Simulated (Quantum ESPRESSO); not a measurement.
# C K ELNES/XANES of LuC2 (Immm) from DFT

What does one-electron theory with a core hole give for the C K edge of LuC2 (Immm)?

Program: Quantum ESPRESSO 7.5. Level of theory: X-ray absorption near-edge structure, plane-wave PAW LDA, one-electron final states by a Lanczos continued fraction, without spin-orbit coupling. Results are calculated unless marked as measured.

### 1. The starting structure

It takes space group Immm (No. 71, orthorhombic). Conventional cell: a = 3.556 Å, b = 4.674 Å, c = 4.863 Å, α = 90.00°, β = 90.00°, γ = 90.00°. Nearest to Lu lie 8 C at 2.45 to 2.52 Å. Nearest to C lie 1 C at 1.31 Å and 4 Lu at 2.45 to 2.52 Å. Farther neighbours are not listed.

### 2. Ground state of the crystal

The ground state comes first: it tells whether the system has a gap, which decides how the excited electron is treated.

The PAW data sets are made with ld1.x, with reconstruction data.

scf.in

```
&control
   calculation='scf', prefix='x', pseudo_dir='../pp', outdir='tmp', tprnfor=.true.
/
&system
   ibrav=0, nat=3, ntyp=3, nbnd=14
   ecutwfc=43, ecutrho=400
   occupations='smearing', smearing='mv', degauss=0.015
/
&electrons
   conv_thr=3.0e-08, electron_maxstep=120
   mixing_beta=0.5
/
ATOMIC_SPECIES
Lu 1.0 Lu.lda-spdn-kjpaw.UPF
C3 1.0 C.lda-n-kjpaw.UPF
C 1.0 C.lda-n-kjpaw.UPF
CELL_PARAMETERS angstrom
  -1.77804616 2.33675386 2.43150600
  1.77804616 -2.33675386 2.43150600
  1.77804616 2.33675386 -2.43150600
ATOMIC_POSITIONS crystal
Lu   0.00000000 0.00000000 0.00000000
C3   0.35978500 0.50000000 0.85978500
C    0.64021500 0.50000000 0.14021500
K_POINTS automatic
9 9 9 0 0 0
```

Run with:

```bash
$ OMP_NUM_THREADS=1 mpirun --oversubscribe --bind-to none -np 4 pw.x -nk 4 -in scf.in > scf.out
```

The log of the run:

```text
     [... banner and references ...]
using ibrav=0 with symmetry is DISCOURAGED, use correct ibrav instead

     G-vector sticks info
     --------------------

     Using Slab Decomposition

     bravais-lattice index     =            0
     lattice parameter (alat)  =       7.2043  a.u.
     unit-cell volume          =     272.7018 (a.u.)^3
     number of atoms/cell      =            3
     number of atomic types    =            3
     number of electrons       =        19.00
     number of Kohn-Sham states=           14
     kinetic-energy cutoff     =      43.0000  Ry
     charge density cutoff     =     400.0000  Ry
     scf convergence threshold =      3.0E-08
     mixing beta               =       0.5000
     number of iterations used =            8  plain     mixing
     Exchange-correlation= SLA  PZ   NOGX NOGC
                           (   1   1   0   0   0   0   0)

     celldm(1)=   7.204316  celldm(2)=   0.000000  celldm(3)=   0.000000
     celldm(4)=   0.000000  celldm(5)=   0.000000  celldm(6)=   0.000000

     crystal axes: (cart. coord. in units of alat)
               a(1) = (  -0.466390   0.612942   0.637795 )
               a(2) = (   0.466390  -0.612942   0.637795 )
               a(3) = (   0.466390   0.612942  -0.637795 )

     reciprocal axes: (cart. coord. in units 2 pi/alat)
               b(1) = (  0.000000  0.815738  0.783950 )
               b(2) = (  1.072064 -0.000000  0.783950 )
               b(3) = (  1.072064  0.815738  0.000000 )

     PseudoPot. #1 for Lu:     Pseudo is Projector augmented-wave + core cor, Zval = 11.0

     ../pp/C.lda-n-kjpaw.UPF
     Pseudo is Projector augmented-wave + core cor, Zval =  4.0
     Shape of augmentation charge: PSQ
     Using radial grid of 1073 points,  4 beta functions with:
                l(1) =   0
                l(2) =   0
                l(3) =   1
                l(4) =   1
     Q(r) pseudized with 0 coefficients

     ../pp/C.lda-n-kjpaw.UPF
     Pseudo is Projector augmented-wave + core cor, Zval =  4.0
     Shape of augmentation charge: PSQ
     Using radial grid of 1073 points,  4 beta functions with:
                l(1) =   0
                l(2) =   0
                l(3) =   1
                l(4) =   1
     Q(r) pseudized with 0 coefficients

     atomic species   valence    mass     pseudopotential
     Lu               11.00     1.00000     Lu( 1.00)
     C3                4.00     1.00000     C ( 1.00)
     C                 4.00     1.00000     C ( 1.00)

      4 Sym. Ops. (no inversion) found

   Cartesian axes

     site n.     atom                  positions (alat units)
         1        Lu     tau(   1) = (   0.0000000   0.0000000   0.0000000  )
         2        C3     tau(   2) = (   0.4663899   0.4410544  -0.0000000  )
         3        C      tau(   3) = (   0.0000000   0.1718872   0.6377955  )

     number of k points=   125  Marzari-Vanderbilt smearing, width (Ry)=  0.0150

     Number of k-points >= 100: set verbosity='high' to print them.

     Dense  grid:    36813 G-vectors     FFT dimensions: (  45,  45,  45)

     Smooth grid:    10327 G-vectors     FFT dimensions: (  32,  32,  32)

     Initial potential from superposition of free atoms

     starting charge      18.9859, renormalised to      19.0000
     Starting wfcs are   21 randomized atomic wfcs
     Checking if some PAW data can be deallocated...

     per-process dynamical memory:    39.6 Mb

     Self-consistent Calculation

     iteration #  1     ecut=    43.00 Ry     beta= 0.50
     Davidson diagonalization with overlap
     ethr =  1.00E-02,  avg # of iterations =  2.0

     total energy              =    -685.35235761 Ry
     estimated scf accuracy    <       0.53328625 Ry

     iteration #  2     ecut=    43.00 Ry     beta= 0.50
     Davidson diagonalization with overlap
     ethr =  2.81E-03,  avg # of iterations =  2.4

     total energy              =    -685.49005740 Ry
     estimated scf accuracy    <       0.02977357 Ry

     iteration #  3     ecut=    43.00 Ry     beta= 0.50
     Davidson diagonalization with overlap
     ethr =  1.57E-04,  avg # of iterations =  3.1

     negative rho (up, down):  1.013E-04 0.000E+00

     total energy              =    -685.49350300 Ry
     estimated scf accuracy    <       0.00395863 Ry

     iteration #  4     ecut=    43.00 Ry     beta= 0.50
     Davidson diagonalization with overlap
     ethr =  2.08E-05,  avg # of iterations =  3.8

     negative rho (up, down):  1.644E-04 0.000E+00

     total energy              =    -685.49408476 Ry
     estimated scf accuracy    <       0.00075004 Ry

     iteration #  5     ecut=    43.00 Ry     beta= 0.50
     Davidson diagonalization with overlap
     c_bands:  1 eigenvalues not converged
     ethr =  3.95E-06,  avg # of iterations =  4.4

     negative rho (up, down):  1.873E-04 0.000E+00

     total energy              =    -685.49427675 Ry
     estimated scf accuracy    <       0.00001481 Ry

     iteration #  6     ecut=    43.00 Ry     beta= 0.50
     Davidson diagonalization with overlap
     ethr =  7.79E-08,  avg # of iterations =  3.0

     negative rho (up, down):  1.951E-04 0.000E+00

     total energy              =    -685.49428028 Ry
     estimated scf accuracy    <       0.00000276 Ry

     iteration #  7     ecut=    43.00 Ry     beta= 0.50
     Davidson diagonalization with overlap
     ethr =  1.45E-08,  avg # of iterations =  2.5

     negative rho (up, down):  1.974E-04 0.000E+00

     total energy              =    -685.49428082 Ry
     estimated scf accuracy    <       0.00000019 Ry

     iteration #  8     ecut=    43.00 Ry     beta= 0.50
     Davidson diagonalization with overlap
     ethr =  9.86E-10,  avg # of iterations =  3.6

     negative rho (up, down):  1.969E-04 0.000E+00

     total energy              =    -685.49428087 Ry
     estimated scf accuracy    <       0.00000006 Ry

     iteration #  9     ecut=    43.00 Ry     beta= 0.50
     Davidson diagonalization with overlap
     ethr =  3.08E-10,  avg # of iterations =  2.3

     negative rho (up, down):  1.974E-04 0.000E+00

     End of self-consistent calculation

     Number of k-points >= 100: set verbosity='high' to print the bands.

     the Fermi energy is    10.6306 ev

!    total energy              =    -685.49428089 Ry
     total all-electron energy =    -29260.706422 Ry
     estimated scf accuracy    <          3.1E-10 Ry
     smearing contrib. (-TS)   =      -0.00006465 Ry
     internal energy E=F+TS    =    -685.49421624 Ry

     The total energy is F=E-TS. E is the sum of the following terms:
     one-electron contribution =     -13.99512997 Ry
     hartree contribution      =      16.40900084 Ry
     xc contribution           =     -64.91322003 Ry
     ewald contribution        =     -84.66111960 Ry
     one-center paw contrib.   =    -538.33374748 Ry

     convergence has been achieved in   9 iterations

     negative rho (up, down):  1.974E-04 0.000E+00

     Forces acting on atoms (cartesian axes, Ry/au):

     atom    1 type  1   force =     0.00000000    0.00000137    0.00000000
     atom    2 type  2   force =    -0.00000000    0.01700716   -0.00000000
     atom    3 type  3   force =    -0.00000000   -0.01700853   -0.00000000

     Total force =     0.024053     Total SCF correction =     0.000012

     XML data file, charge density, pseudopotentials, collected wavefunctions

=------------------------------------------------------------------------------=
   JOB DONE.
=------------------------------------------------------------------------------=
```

Wall time 9.5 s (4 MPI ranks of Arm Neoverse V1, shared host); peak memory 0.1 GiB; 38 s of CPU time.

Absorbing atoms carry a label of their own (element plus a letter or digit), as the spectrum program needs them as separate species.

The mesh shows no gap, so the system is treated as a metal and the core electron is put at the Fermi level (neutral cell).

### 3. Spectrum without a core hole, C atom 2

Without a hole the spectrum is the empty density of states of the right symmetry on the absorber, weighted by matrix elements. It needs only the small cell and serves as the baseline.

The absorber has 1 C at 1.31 Å, 2 Lu at 2.45 Å and 2 Lu at 2.52 Å (5-fold, site symmetry m2m).

xspectra.in

```
&input_xspectra
   calculation='xanes_dipole', edge='K'
   prefix='x', outdir='tmp', xiabs=2, xe0=10.6306
   xonly_plot=.false., x_save_file='xanes.sav'
   xniter=3000, xcheck_conv=20, xerror=0.005
   xcoordcrys=.false., xepsilon(1)=1, xepsilon(2)=0, xepsilon(3)=0
/
&plot
   xnepoint=413, xemin=-10, xemax=45, terminator=.true., cut_occ_states=.true.
   xgamma=0.4
/
&pseudos
   filecore='../C.wfc'
/
&cut_occ
   cut_desmooth=0.1, cut_stepl=0.05, cut_stepu=0.05, cut_ierror=1e-5
/
10 10 10 0 0 0
```

Run with:

```bash
$ OMP_NUM_THREADS=1 mpirun --oversubscribe --bind-to none -np 4 xspectra.x -nk 4 -in xspectra.in > xspectra.out
```

The log of the run:

```text
     [... banner and references ...]
Reading input_file

     calculation: xanes_dipole

     xepsilon  [cartesian coordinates]:   1.000000   0.000000   0.000000

     xonly_plot: FALSE
        => complete calculation: Lanczos + spectrum plot

     filecore (core-wavefunction file): ../C.wfc

     main plot parameters:
        cut_occ_states: TRUE
        gamma_mode:  constant
        -> using xgamma [eV]:  0.40
        xemin [eV]: -10.00
        xemax [eV]:  45.00
        xnepoint:  413
        xe0 [eV]:  10.630600 (energy zero read in input file)

[...]
Results of STEP 1 successfully written in x_save_file
     x_save_file name:
     ->  xanes.sav
     x_save_file version:  2

     ... End STEP 1 ...

     ... Begin STEP 2 ...

     The spectrum is calculated using the following parameters:
        xe0 [eV]:   10.6306
        the occupied states are elimintate from the spectrum
        xemin [eV]: -10.00
        xemax [eV]:  45.00
        xnepoint:  413
        constant broadening parameter [eV]:    0.400
        Core level energy [eV]:  -284.2
         (from electron binding energy of neutral atoms in X-ray data booklet)

     Cross-section successfully written in xanes.dat

     ... End STEP 2 ...

                                END JOB XSpectra
```

The job ended after 2.4 min (4 MPI ranks; peak memory 0.12 GiB; 9.7 min of CPU time).

The C K spectrum, C atom 2, no core hole (energy from the energy zero of the input (xe0, at the border of filled and empty states); intensity scaled to a mean of 1 over the first 20 eV; the points at xe0, where the cut of filled states can leave a spike, are interpolated; polarised curves are means over the symmetry-equivalent atoms):

```tsv
E (eV)	isotropic	ε ∥ x	ε ∥ y	ε ∥ z
-2.00	0.07	0.12	0.02	0.08
-1.25	0.12	0.20	0.03	0.13
-0.50	0.28	0.48	0.06	0.29
0.25	0.92	1.65	0.16	0.97
1.00	1.42	2.64	0.33	1.28
1.75	1.20	2.20	0.28	1.11
2.50	1.06	1.85	0.31	1.01
3.25	0.87	1.28	0.32	1.02
4.00	0.59	0.74	0.26	0.78
4.75	0.67	0.71	0.28	1.03
5.50	0.81	0.62	0.29	1.52
6.25	0.83	0.57	0.40	1.51
7.00	1.16	0.92	0.72	1.84
7.75	1.53	1.38	0.93	2.27
8.50	1.63	1.63	1.00	2.25
9.25	1.57	1.86	0.82	2.04
10.00	1.24	1.72	0.53	1.47
10.75	0.95	1.37	0.42	1.05
11.50	0.87	1.22	0.43	0.96
12.25	1.06	1.77	0.50	0.91
13.00	0.98	1.45	0.60	0.89
13.75	0.71	0.90	0.64	0.59
14.50	0.65	0.64	0.80	0.51
15.25	0.82	0.60	1.24	0.61
16.00	1.05	0.70	1.70	0.76
16.75	1.13	0.73	1.77	0.90
17.50	0.98	0.64	1.49	0.83
18.25	0.79	0.52	1.17	0.68
19.00	0.70	0.40	1.03	0.68
19.75	0.75	0.42	1.11	0.73
20.50	0.79	0.50	1.18	0.69
21.25	0.85	0.54	1.33	0.68
22.00	1.13	0.66	1.83	0.91
22.75	0.96	0.74	1.38	0.76
23.50	0.89	0.91	1.15	0.61
24.25	0.88	1.19	0.92	0.54
25.00	0.96	1.29	0.95	0.63
25.75	0.96	1.12	1.02	0.75
26.50	0.88	0.72	1.10	0.81
27.25	0.83	0.61	1.16	0.73
28.00	0.86	0.68	1.17	0.73
28.75	0.89	0.67	1.18	0.83
29.50	0.80	0.54	1.11	0.74
30.25	0.66	0.56	0.88	0.54
31.00	0.54	0.50	0.68	0.45
31.75	0.55	0.54	0.65	0.46
```

Main maxima below 24 eV (height): 1.1 eV (1.43), 2.7 eV (1.08), 8.6 eV (1.63), 12.4 eV (1.07), 16.6 eV (1.16) and 22.0 eV (1.14). A K edge sees empty p states on the absorber.

### 4. Another broadening

The final state's lifetime shortens with energy, so measured features broaden above the edge; the saved Lanczos coefficients are redrawn with a width that grows.

xspectra_plot.in

```
&input_xspectra
   calculation='xanes_dipole', edge='K'
   prefix='x', outdir='tmp', xiabs=2, xe0=10.6306
   xonly_plot=.true., x_save_file='xanes.sav'
   xniter=3000, xcheck_conv=20, xerror=0.005
   xcoordcrys=.false., xepsilon(1)=1, xepsilon(2)=0, xepsilon(3)=0
/
&plot
   xnepoint=413, xemin=-10, xemax=45, terminator=.true., cut_occ_states=.true.
   gamma_mode='variable', gamma_energy(1)=4, gamma_energy(2)=25, gamma_value(1)=0.3, gamma_value(2)=2.5
/
&pseudos
   filecore='../C.wfc'
/
&cut_occ
   cut_desmooth=0.1, cut_stepl=0.05, cut_stepu=0.05, cut_ierror=1e-5
/
10 10 10 0 0 0
```

Run with:

```bash
$ OMP_NUM_THREADS=1 xspectra.x -in xspectra_plot.in > xspectra_plot.out
```

The log of the run:

```text
     [... banner and references ...]
Reading input_file
     -------------------------------------------------------------------------

     calculation: xanes_dipole

     xonly_plot: TRUE
        => only the spectrum plot

     main plot parameters:
        cut_occ_states: TRUE
        gamma_mode:  variable
        -> first, constant up to point ( 4.00, 0.30) [eV]
        -> then, linear up to point (25.00, 2.50) [eV]
        -> finally, constant up to xemax
        xemin [eV]: -10.00
        xemax [eV]:  45.00
        xnepoint:  413
[...]
xemin [eV]: -10.00
        xemax [eV]:  45.00
        xnepoint:  413
        energy-dependent broadening parameter:
         -> first, constant up to point ( 4.00, 0.30) [eV]
         -> then, linear up to point (25.00, 2.50) [eV]
         -> finally, constant up to xemax
        Core level energy [eV]:  -284.2
         (from electron binding energy of neutral atoms in X-ray data booklet)

     Cross-section successfully written in xanes.dat

     -------------------------------------------------------------------------
                                END JOB XSpectra
     -------------------------------------------------------------------------
[key lines of the parts left out:]
Fermi level [eV]:  10.9863
```

Wall time 30 s (1 MPI rank); peak memory 0.1 GiB.

With a Lorentzian half width 0.3 eV up to 4 eV, rising linearly to 2.5 eV at 25 eV, the maxima are 1.2 eV (1.56), 2.8 eV (1.15), 8.4 eV (1.48), 16.4 eV (0.92) and 22.4 eV (0.87).

### 5. Supercell without a hole, the energy reference

The photon energy needs a difference of total energies, so the cell and mesh of the coming hole run are first run without a hole.

scf.in

```
&control
   calculation='scf', prefix='x', pseudo_dir='../pp', outdir='tmp', tprnfor=.true.
/
&system
   ibrav=0, nat=12, ntyp=2, nbnd=47
   ecutwfc=43, ecutrho=400
   occupations='smearing', smearing='mv', degauss=0.015
/
&electrons
   conv_thr=1.2e-07, electron_maxstep=120
   mixing_beta=0.5
/
ATOMIC_SPECIES
Lu 1.0 Lu.lda-spdn-kjpaw.UPF
C 1.0 C.lda-n-kjpaw.UPF
CELL_PARAMETERS angstrom
  3.55609233 -4.67350772 0.00000000
  3.55609233 4.67350772 0.00000000
  3.55609233 0.00000000 4.86301200
ATOMIC_POSITIONS crystal
Lu   0.00000000 0.00000000 0.00000000
Lu   0.50000000 0.50000000 0.00000000
Lu   0.75000000 0.25000000 0.50000000
Lu   0.25000000 0.75000000 0.50000000
C    0.07010750 0.42989250 0.00000000
C    0.57010750 0.92989250 0.00000000
C    0.82010750 0.67989250 0.50000000
C    0.32010750 0.17989250 0.50000000
C    0.67989250 0.82010750 0.50000000
C    0.17989250 0.32010750 0.50000000
C    0.42989250 0.07010750 0.00000000
C    0.92989250 0.57010750 0.00000000
K_POINTS automatic
5 5 5 0 0 0
```

Run with:

```bash
$ OMP_NUM_THREADS=1 mpirun --oversubscribe --bind-to none -np 4 pw.x -nk 4 -in scf.in > scf.out
```

The log of the run:

```text
     [... banner and references ...]
[banner, memory and clock lines left out]
Found identity + ( -0.5000 -0.5000  0.0000) symmetry
     This is a supercell, fractional translations are disabled
     using ibrav=0 with symmetry is DISCOURAGED, use correct ibrav instead

     G-vector sticks info

     bravais-lattice index     =            0
     lattice parameter (alat)  =      11.0976  a.u.
     unit-cell volume          =    1090.8070 (a.u.)^3
[...]
atom    1 type  1   force =     0.00000000    0.00000000    0.00000000
     atom    2 type  1   force =     0.00000000    0.00000000    0.00000000
     atom    3 type  1   force =     0.00000000    0.00000000   -0.00000000
[...]
atom   11 type  2   force =    -0.00000097   -0.01640599    0.00000000
     atom   12 type  2   force =     0.00000097   -0.01640599   -0.00000000

     Total force =     0.046404     Total SCF correction =     0.000099

     XML data file, charge density, pseudopotentials, collected wavefunctions
[key lines of the parts left out:]
!    total energy              =   -2741.97527779 Ry
the Fermi energy is    10.6398 ev
convergence has been achieved in  10 iterations
```

Elapsed: 51 s, on 4 MPI ranks; peak memory 0.27 GiB.

Reference energy: -1592448.743 eV with the cores included.

[end of part 1 of 5]

[Banner, clock and machine lines of the logs are left out without a mark of their own.]

[Logs are printed without paths, hosts, clocks, repeated set-up lines and the standing remarks that a program may print on its own settings, such as how far it seeks lower states.]

[Hosts, paths, dates, database ids (printed as entryN), source tags and the programs' standing remarks are cut or masked in the printed files.]

[Lists of maxima count a maximum above −3 eV only where it reaches 4 % of the highest in the window and stands out from its surroundings by 2 % of it (1.5 % where it reaches 55 %); shoulders and weaker maxima are passed over, and of the rest the first, up to two pre-edge ones and the few strongest are named.]
